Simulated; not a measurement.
# Simulated STM of Mo(110)-(2x2)-Cu, hollow site, part 2 of 4

What would an STM show on Mo(110)-(2x2)-Cu, hollow site at several biases?

Plane-wave DFT, PBE, built-in PAW (the session's first sound run).

So far, work function, upper face (eV): step 2 (relaxing the slab) 4.06.

## Step 3: Images and spectra

This step: plane-wave DFT, PBE, built-in PAW; Tersoff-Hamann images.

In the Tersoff-Hamann model the current follows the density of the states between the Fermi level and the bias, at the tip's place. That density is a faint tail, so the mesh is dense, empty bands are added and converged tightly, and narrow windows give the spectrum.

The input, input.yaml:

```yaml
crystal:
  lattice:
    - [5.4559600438, 0.0, 0.0]
    - [1.8186533479, 5.1439284598, 0.0]
    - [0.0, 0.0, 26.1746883198]
  atoms:
    - { symbol: Mo, position: [0.0, 0.0, 0.3247412117] }
    - { symbol: Mo, position: [0.0, 0.5, 0.3247412117] }
    - { symbol: Mo, position: [0.5, 0.0, 0.3247412117] }
    - { symbol: Mo, position: [0.5, 0.5, 0.3247412117] }
    - { symbol: Mo, position: [0.25, 0.25, 0.40983817] }
    - { symbol: Mo, position: [0.25, 0.75, 0.40983817] }
    - { symbol: Mo, position: [0.75, 0.25, 0.40983817] }
    - { symbol: Mo, position: [0.75, 0.75, 0.40983817] }
    - { symbol: Mo, position: [4.6021e-06, 4.6021e-06, 0.4942773534] }
    - { symbol: Mo, position: [1.28997e-05, 0.4999963953, 0.4958237713] }
    - { symbol: Mo, position: [0.4999963953, 1.28997e-05, 0.4958237713] }
    - { symbol: Mo, position: [0.4999980871, 0.4999980871, 0.4960072645] }
    - { symbol: Mo, position: [0.2514953287, 0.2514953287, 0.5799247522] }
    - { symbol: Mo, position: [0.241424082, 0.7586541313, 0.5775300796] }
    - { symbol: Mo, position: [0.7586541313, 0.241424082, 0.5775300796] }
    - { symbol: Mo, position: [0.7485421614, 0.7485421614, 0.5799123594] }
    - { symbol: Cu, position: [0.500141081, 0.500141081, 0.6514898257] }
kpoints:
  mp_grid: { grid: [12, 12, 1] }
hamiltonian:
  xc: pbe
scf:
  occupations: { method: fermi_dirac, width: 0.05 }
  convergence: { dr2_threshold: 1.0e-09 }
  n_extra_bands: 33
efield:
  axis: 3
  dipole_correction: true
  ramp_position: 0.97
  ramp_width: 0.06
output:
  band_densities:
    - { e_range: [-0.05, 0] }
    - { e_range: [-0.4, 0] }
    - { e_range: [-1.2, 0] }
    - { e_range: [0, 0.05] }
    - { e_range: [0, 0.4] }
    - { e_range: [0, 1.2] }
    - { e_range: [-2.0, -1.8] }
    - { e_range: [-1.8, -1.6] }
    - { e_range: [-1.6, -1.4] }
    - { e_range: [-1.4, -1.2] }
    - { e_range: [-1.2, -1.0] }
    - { e_range: [-1.0, -0.8] }
    - { e_range: [-0.8, -0.6] }
    - { e_range: [-0.6, -0.4] }
    - { e_range: [-0.4, -0.2] }
    - { e_range: [-0.2, 0.0] }
    - { e_range: [0.0, 0.2] }
    - { e_range: [0.2, 0.4] }
    - { e_range: [0.4, 0.6] }
    - { e_range: [0.6, 0.8] }
    - { e_range: [0.8, 1.0] }
    - { e_range: [1.0, 1.2] }
    - { e_range: [1.2, 1.4] }
    - { e_range: [1.4, 1.6] }
    - { e_range: [1.6, 1.8] }
    - { e_range: [1.8, 2.0] }
  band_residual_tolerance: 0.0001
  dos: { projected: true, e_range: [-5, 4] }
  write_potential: true
  write_density: true
  volumetric_format: npy
```

Run with:

```bash
> dft run input.yaml --threads 4 --pin off --max-ram 12288MiB --backend cpu --events-out ev --progress --plain --runs-dir out
```

Numbers of over 12 decimals in the logs are rounded to 6 here.

The log of the run:

```text
[...]
Crystal: 17 atoms, lattice volume = 734.594 Å³
Basis set: ecut = 420 eV, 14319 PW (Γ)
Bands: 155, of which v1, the nominal top of the filled ones, is band 122 counted from 1 (121 counted from 0)
Symmetry: 2 space group operations
[...]
k-points: 43 of 144 (time reversal used)
[...]
SCF iter   1: F=—  HF=-85911.401720 eV  |F-HF|=—  |Δ(HF+E_count)|=         —  Δρ=4.01e-3  dr2=9.03e-1  ethr=1.77e-3  p=0.096 e·Å  D=2.36e-2 V/Å  ΔV_dip=-0.62 eV  dr2_dipole=1.98e-1  V_vac-E_F(+/−)=4.24/4.86 eV  ⟨swp⟩=8.7  Hψ=31236  notcnv=0  defer=67
[...]
SCF iter  12: F=-85911.373558 eV  HF=-85911.373558 eV  |F-HF|=2.04e-10  |Δ(HF+E_count)|=   5.09e-9  Δρ=1.54e-7  dr2=2.83e-10  ethr=1.00e-12  p=0.090 e·Å  D=2.21e-2 V/Å  ΔV_dip=-0.58 eV  dr2_dipole=3.49e-11  V_vac-E_F(+/−)=4.07/4.65 eV  ⟨swp⟩=16.2  Hψ=23210  notcnv=0
SCF 1 converged in 12 iterations: F = -85911.373558 eV  dr2 = 2.83e-10
[...]
NSCF: frozen V_eff on 43 k-points
efield: sawtooth ramp at fractional position 0.9700 (kept from the solve that this one continues, or follows in the run), width 0.0600; the density the first Hamiltonian is built on has a dipole p = 0.090 e·Å; the dipole correction subtracts the counter field D = 2.21e-2 V/Å, which shifts the + side's vacuum level by -0.58 eV against the − side's; the planar-averaged density in the ramp window peaks in size at 4.4e-6 e/Å³
WARN: The output density's exchange-correlation potential varies sharply where the density is thin. Do not read a vacuum level from v_tot or v_xc, or from such a field of the output density. On a cell that repeats whose density bears no net charge and no dipole along the vacuum's axis use v_es (v_loc + v_h of the components); under efield.dipole_correction with no amplitude use v_es + v_field, which holds any externa [...]
SCF converged after 12 iterations
Free energy (F): -85911.373558 eV
[...]
Internal energy: -85911.245544 eV  (E = F + TS)
E sigma→0 (E₀):  -85911.309551 eV
Entropy (-TS):   -0.128014 eV (-7.530 meV/atom)
Fermi energy:    4.731978 eV
Dipole field:    D = 0.022077 V/Å  (p = 0.089624 e·Å, saw-weighted, corrected)
Work function:   Φ+ = 4.0743 eV   Φ− = 4.6521 eV
[...]
--- Band table (eV; the first three rows and the last of 43) ---
  k-point 0: bands = [... 118 lower, 5.3879, 5.4743, 5.6371, 5.6702, 5.6929, 5.7104, 5.7437, 5.8862, ... 29 higher]
  k-point 1: bands = [... 118 lower, 5.2280, 5.4048, 5.5338, 5.6369, 5.6603, 5.7395, 5.7545, 5.8369, ... 29 higher]
  k-point 2: bands = [... 118 lower, 5.0843, 5.2419, 5.3039, 5.3624, 5.4078, 5.6642, 5.7360, 5.7662, ... 29 higher]
  k-point 42: bands = [... 118 lower, 3.9720, 3.9844, 4.0192, 4.0339, 4.0813, 4.1977, 4.2551, 4.6325, ... 29 higher]
--- Band densities, each state counted as filled ---
  window                                       electrons  max residual (eV)  cut levels
  e_range: [-0.05, 0]                           0.694444             3.4e-6           0
  e_range: [-0.4, 0]                            5.500000             3.4e-6           0
  e_range: [-1.2, 0]                           16.638889             3.4e-6           0
  e_range: [0, 0.05]                            1.111111             8.3e-6           0
  e_range: [0, 0.4]                             7.305556             3.6e-5           0
  e_range: [0, 1.2]                            24.652778             4.9e-5           0
  e_range: [-2, -1.8]                           4.013889             1.2e-6           0
  e_range: [-1.8, -1.6]                         4.805556             1.1e-6           0
  e_range: [-1.6, -1.4]                         4.486111             1.7e-6           0
  e_range: [-1.4, -1.2]                         4.527778             1.9e-6           0
  e_range: [-1.2, -1]                           3.263889             1.5e-6           0
  e_range: [-1, -0.8]                           2.402778             1.5e-6           0
  e_range: [-0.8, -0.6]                         3.013889             2.0e-6           0
  e_range: [-0.6, -0.4]                         2.458333             2.3e-6           0
  e_range: [-0.4, -0.2]                         2.583333             2.2e-6           0
  e_range: [-0.2, 0]                            2.916667             3.4e-6           0
  e_range: [0, 0.2]                             3.069444             3.3e-5           0
  e_range: [0.2, 0.4]                           4.236111             3.6e-5           0
  e_range: [0.4, 0.6]                           4.180556             4.9e-5           0
  e_range: [0.6, 0.8]                           3.541667             4.5e-5           0
  e_range: [0.8, 1]                             4.958333             3.3e-5           0
  e_range: [1, 1.2]                             4.666667             4.8e-5           0
  e_range: [1.2, 1.4]                           4.958333             4.5e-5           0
  e_range: [1.4, 1.6]                           4.361111             4.3e-5           0
  e_range: [1.6, 1.8]                           6.236111             5.0e-5           0
  e_range: [1.8, 2]                             5.000000             5.8e-6           0
```

Wall time 10 min (4 threads of Arm Neoverse V1, shared host); peak memory 6 GiB.

The column dr2 measures how far the density is from self-consistency, as an energy; F and HF (Harris–Foulkes) agree once it is small.

Numbers from this step:

| Property | Result |
| --- | --- |
| energy at zero smearing | -85911.3096 eV |
| work function, upper face | 4.074 eV |
| work function, lower face | 4.652 eV |
| dipole along the normal | 0.08962 e·Å |
| decay constant at -0.05 V | 1.132 Å⁻¹ |
| decay constant at -0.4 V | 1.153 Å⁻¹ |
| decay constant at -1.2 V | 1.160 Å⁻¹ |
| decay constant at +0.05 V | 1.120 Å⁻¹ |
| decay constant at +0.4 V | 1.106 Å⁻¹ |
| decay constant at +1.2 V | 1.020 Å⁻¹ |
| step between the vacuum levels | -0.5779 eV |

Tip height over the top atom over a1 and a2. Constant current at the density 9.302e-06 e/Å^3, sample bias +0.05 V.

Values in Å, 12 rows by 16 columns, each cell a mean:
```
2.37 2.42 2.51 2.61 2.73 2.80 2.85 2.88 2.88 2.85 2.80 2.74 2.64 2.54 2.45 2.39
2.49 2.54 2.64 2.75 2.86 2.93 2.98 3.01 3.00 2.97 2.91 2.83 2.73 2.63 2.54 2.49
2.62 2.68 2.78 2.88 3.00 3.07 3.12 3.14 3.14 3.11 3.05 2.97 2.86 2.76 2.67 2.61
2.74 2.80 2.90 3.00 3.12 3.19 3.24 3.27 3.27 3.24 3.19 3.11 3.00 2.90 2.80 2.74
2.81 2.86 2.96 3.06 3.18 3.25 3.31 3.34 3.35 3.32 3.27 3.20 3.10 2.99 2.89 2.82
2.84 2.88 2.97 3.08 3.19 3.27 3.33 3.37 3.38 3.36 3.32 3.26 3.15 3.05 2.95 2.86
2.82 2.85 2.93 3.04 3.16 3.24 3.31 3.35 3.37 3.35 3.32 3.26 3.16 3.06 2.95 2.86
2.76 2.78 2.85 2.95 3.07 3.16 3.24 3.28 3.31 3.30 3.27 3.21 3.11 3.01 2.91 2.81
2.67 2.68 2.74 2.84 2.96 3.05 3.13 3.18 3.21 3.20 3.17 3.12 3.03 2.93 2.82 2.73
2.53 2.54 2.60 2.69 2.81 2.90 2.97 3.03 3.06 3.06 3.03 2.98 2.88 2.78 2.67 2.58
2.40 2.43 2.49 2.58 2.69 2.78 2.85 2.90 2.92 2.92 2.89 2.84 2.74 2.64 2.54 2.45
2.33 2.37 2.45 2.54 2.65 2.73 2.79 2.83 2.84 2.83 2.79 2.74 2.64 2.54 2.44 2.37
```
Columns: a1 from 0 to 0.95; rows upwards: a2 from 0 to 0.95.

Tip height over the top atom over a1 and a2. Constant current at the density 2.148e-04 e/Å^3, sample bias +1.2 V.

Ten even steps from '0' (2.40 Å) to '9' (3.44 Å):
```
00112233333322110000
01123344444332210000
01234455555443211000
12345566666654321100
12345677777765432111
23456778888876543221
23456788999887654322
23456789999988765432
23456789999998876433
23456789999999876543
23346788999999876543
22345678899999876543
22234567889998876543
21223456788888776543
11112345677777765432
10011234566666655432
00001123445555544321
00000122334444433211
00000112233333322110
00001122222222211000
```
Columns: a1 from 0 to 0.95; rows upwards: a2 from 0 to 0.95.

Tip height over the top atom over a1 and a2. Constant current at the density 1.360e-06 e/Å^3, sample bias -0.4 V.

Ten even steps from '_' (4.26 Å) to '@' (4.76 Å):
```
______....::::::::::::::::....__________
____..::::--------------::::..__________
__..::::--====++++++====--::::..________
....::--==++++******++++==--::::..______
..::--==++****########**++++==::::..____
..::--==++**####%%%%%%####**++==::::....
::::--++**####%%%%@@%%%%####**++--::::..
::::--++**##%%%%@@@@@@@@%%####++==--::::
::::--++**##%%@@@@@@@@@@@@%%##**++==--::
::::--==++##%%%%@@@@@@@@@@%%%%##++==--::
::::--==++**##%%@@@@@@@@@@@@%%##**++--::
::::::--==++**##%%@@@@@@@@%%%%##**++--::
::..::::--++**####%%%%@@%%%%####**++--::
......::::--++****##%%%%%%####**++==--::
..____..::::--++++**########****++==--::
..______..::::--==++++******++++==--::..
__________..::::--====++++++====--::::..
____________..::::--------------::::..__
____________....::::::::::::::::....____
________......::::::::::::::......______
```
Columns: a1 from 0 to 0.95; rows upwards: a2 from 0 to 0.95.

Tip height over the top atom over a1 and a2. Constant current at the density 2.539e-06 e/Å^3, sample bias -1.2 V.

Ten even steps from '0' (4.27 Å) to '9' (4.74 Å):
```
00011222333222110000
00122333433322110000
01223445554433210000
11234556665544321000
12345567777655432111
12345677888776543211
22356778898877654322
23456788999987754322
23356789999998765432
23345788999998875433
22345678999999876533
22234577899998876543
22234567788988776532
11123456778887765432
11112345567777655432
10001234455666554321
00000123344555443221
00000112233343332210
00000112223332221100
00001112222222111000
```
Columns: a1 from 0 to 0.95; rows upwards: a2 from 0 to 0.95.

Density over a1 and a2. Constant height 4.5 Å over the top atom, sample bias +1.2 V.

Ten even steps from '_' (0.55 × 1e-5 e/Å³) to '@' (1.95 × 1e-5 e/Å³):
```
________........::::::........__________
______......::::::::::::......__________
____....::::------------::::....________
__....::::--============--::::....______
__....::--==++++++++++++==--::::....____
....::--==++++**####****++==--::::......
....::--==++**##%%%%%%##**++==--::::....
..::::--==++##%%%%@@@@%%##**++==--::....
..::::--==++##%%@@@@@@@@%%##**++==--::..
..::::--==++**%%@@@@@@@@@@%%**++==--::::
....::----++**##%%@@@@@@@@%%##++==--::::
......::--==++**##%%@@@@%%%%##++==--::::
......::::--==++**##%%%%%%##**++==--::..
........::::--==++****####**++++==--::..
______....::::--==++++++++++++==--::....
________....::::----==========--::::....
__________....::::------------::::....__
____________......::::::::::::......____
____________........::::::........______
____________..................__________
```
Columns: a1 from 0 to 0.95; rows upwards: a2 from 0 to 0.95.

Local density of states 4 A over the top atom against energy, zero at the Fermi level; values in e/(Å³ eV):

```csv
energy (eV),mean over the cell,over Cu (atom 17),over Mo (atom 13)
-1.90,3.1e-6,6.4e-6,2.4e-6
-1.70,1.1e-6,2.4e-6,9.3e-7
-1.50,1.2e-6,2.3e-6,9.3e-7
-1.30,3.1e-6,5.4e-6,2.5e-6
-1.10,2.3e-6,3.8e-6,1.8e-6
-0.90,2.0e-6,3.3e-6,1.7e-6
-0.70,4.1e-6,7.4e-6,3.4e-6
-0.50,1.1e-5,1.9e-5,8.8e-6
-0.30,1.2e-5,2.4e-5,9.7e-6
-0.10,9.4e-6,1.7e-5,7.1e-6
-0.03,5.0e-6,8.2e-6,4.6e-6
0.03,2.0e-5,3.8e-5,1.8e-5
0.10,1.4e-5,2.8e-5,1.0e-5
0.30,1.5e-5,2.6e-5,1.3e-5
0.50,2.4e-5,4.6e-5,1.8e-5
0.70,2.6e-5,4.9e-5,2.0e-5
0.90,3.0e-5,5.6e-5,2.4e-5
1.10,3.3e-5,6.4e-5,2.7e-5
1.30,3.6e-5,7.3e-5,2.8e-5
1.50,4.1e-5,9.2e-5,3.0e-5
1.70,1.1e-4,2.2e-4,7.5e-5
1.90,1.3e-4,2.9e-4,8.2e-5
```

States from -1.2 to 0 eV. The planar mean of the window's density by height over the top atom:

```csv
height over the top atom (Å),planar mean of the window's density (e/Å³)
1.50,0.00216
1.75,0.00128
2.00,7.5e-4
2.25,4.3e-4
2.50,2.5e-4
2.75,1.4e-4
3.00,8.1e-5
3.25,4.6e-5
3.50,2.6e-5
3.75,1.5e-5
4.00,8.2e-6
4.25,4.6e-6
4.50,2.5e-6
4.75,1.4e-6
5.00,7.9e-7
5.25,4.4e-7
5.50,2.4e-7
5.75,1.4e-7
6.00,7.6e-8
6.25,4.2e-8
6.50,2.3e-8
6.75,1.3e-8
7.00,7.2e-9
7.25,4.0e-9
```

Projected DOS per atom over height of the atomic layer and energy from the Fermi level. Layers: Mo4 Mo4 Mo4 Mo4 Cu from below.

Ten even steps from '0' (0.2 states/eV) to '9' (11.5 states/eV), each cell a mean:
```
11110
11110
11110
11110
00000
10000
00000
00000
00000
00000
10010
10010
10001
10003
10009
11116
01112
01000
11000
01100
00100
00100
```
Columns: height of the atomic layer (Å) from 8.5 to 17.1 (not evenly spaced); rows upwards: energy from the Fermi level (eV) from -4.97 to 2.03.

Band density in the ca plane at fractional y = 0.500, with atoms of Mo and Cu within 0.2 Å of it.

Values in units of 1e-2 Å⁻³, 8 rows by 16 columns, each cell a mean:
```
1.0 0.5 0.1 0.1 0.3 0.4 0.1 0.2 0.1 0.0 0.0 0.0 0.0 0.0 0.0 0.0
0.4 0.1 0.1 0.1 0.1 0.2 0.1 0.2 0.2 0.1 0.0 0.0 0.0 0.0 0.0 0.0
0.5 0.2 0.1 0.1 0.2 0.2 0.1 0.2 0.1 0.1 0.0 0.0 0.0 0.0 0.0 0.0
1.1 0.6 0.0 0.1 0.3 0.4 0.1 0.1 0.5 1.5 0.0 0.0 0.0 0.0 0.0 0.0
1.0 0.5 0.0 0.1 0.3 0.4 0.1 0.1 0.3 0.8 0.0 0.0 0.0 0.0 0.0 0.0
0.4 0.1 0.1 0.1 0.1 0.2 0.1 0.2 0.1 0.1 0.0 0.0 0.0 0.0 0.0 0.0
0.5 0.2 0.1 0.1 0.2 0.2 0.1 0.2 0.1 0.0 0.0 0.0 0.0 0.0 0.0 0.0
1.1 0.6 0.0 0.1 0.4 0.4 0.1 0.1 0.1 0.0 0.0 0.0 0.0 0.0 0.0 0.0
```
Columns run along c (16.0 Å, from fractional 0.31 to 0.92 of the cell), rows up along a (5.5 Å). Atoms in or near the plane, at fractional coordinates: Mo at (0.32, 0.00), Mo at (0.32, 0.50), Mo at (0.50, 0.00), Mo at (0.50, 0.50), Cu at (0.65, 0.50).

Band density in the ca plane at fractional y = 0.500, with atoms of Mo and Cu within 0.2 Å of it.

Ten steps, logarithmic in the rise over the least value, from '0' (0.00 Å⁻³) to '9' (0.43 Å⁻³), each cell a mean:
```
56653100112345443222332211000000000000000000
56642111111234432223333211100000000000000000
44321122111123322123333221110000000000000000
43321222211112221123443222211000000000000000
44422122111123322223432212221000000000000000
56642111111234432223331234432100000000000000
56663100112345443223321488642100000000000000
66664100112355543223321599742100000000000000
56653111112344443223321366542100000000000000
55432111111233332223432122321100000000000000
44321222211112222223443222211000000000000000
44321222211112221123443221110000000000000000
55532111111234432223333221100000000000000000
56653111112244443223332211000000000000000000
56663100112355553222322111000000000000000000
```
Columns run along c (16.0 Å, from fractional 0.31 to 0.92 of the cell), rows up along a (5.5 Å). Atoms in or near the plane, at fractional coordinates: Mo at (0.32, 0.00), Mo at (0.32, 0.50), Mo at (0.50, 0.00), Mo at (0.50, 0.50), Cu at (0.65, 0.50).

Band density in the ca plane at fractional y = 0.500, with atoms of Mo and Cu within 0.2 Å of it.

Values in units of 1e-1 Å⁻³, 8 rows by 16 columns, each cell a mean:
```
2.2 1.0 0.2 0.2 0.8 1.0 0.3 0.6 0.3 0.1 0.0 0.0 0.0 0.0 0.0 0.0
0.9 0.3 0.3 0.2 0.3 0.4 0.3 0.7 0.3 0.1 0.0 0.0 0.0 0.0 0.0 0.0
1.2 0.4 0.2 0.2 0.4 0.5 0.3 0.5 0.2 0.4 0.1 0.0 0.0 0.0 0.0 0.0
2.4 1.2 0.2 0.2 1.0 1.1 0.3 0.3 1.6 4.7 0.2 0.0 0.0 0.0 0.0 0.0
2.2 1.0 0.2 0.2 0.8 1.0 0.3 0.3 0.9 2.5 0.2 0.0 0.0 0.0 0.0 0.0
0.9 0.3 0.3 0.2 0.3 0.3 0.3 0.6 0.2 0.2 0.1 0.0 0.0 0.0 0.0 0.0
1.2 0.4 0.2 0.2 0.4 0.5 0.3 0.6 0.3 0.1 0.0 0.0 0.0 0.0 0.0 0.0
2.4 1.1 0.2 0.3 1.1 1.1 0.3 0.5 0.3 0.1 0.0 0.0 0.0 0.0 0.0 0.0
```
Columns run along c (16.0 Å, from fractional 0.31 to 0.92 of the cell), rows up along a (5.5 Å). Atoms in or near the plane, at fractional coordinates: Mo at (0.32, 0.00), Mo at (0.32, 0.50), Mo at (0.50, 0.00), Mo at (0.50, 0.50), Cu at (0.65, 0.50).

By hand: a state at energy E under a flat barrier decays with κ = 0.512 √(barrier in eV) Å⁻¹. For the window at +0.05 V the mean barrier is 4.07 − (+0.03) = 4.05 eV, so κ = 1.03 Å⁻¹ for states at the zone centre; the fit gives 1.12 Å⁻¹. It is larger, as for states with momentum along the surface, which decay faster.

Over the biases and setpoints the corrugation runs from 0.43 to 1.1 Å.

(Part 2 of 4 ends here.)

[Logs are printed without paths, hosts, clocks, repeated set-up lines and the standing remarks that a program may print on its own settings, such as how far it seeks lower states.]

[Hosts, paths, dates, database ids (printed as entryN), source tags and the programs' standing remarks are cut or masked in the printed files.]
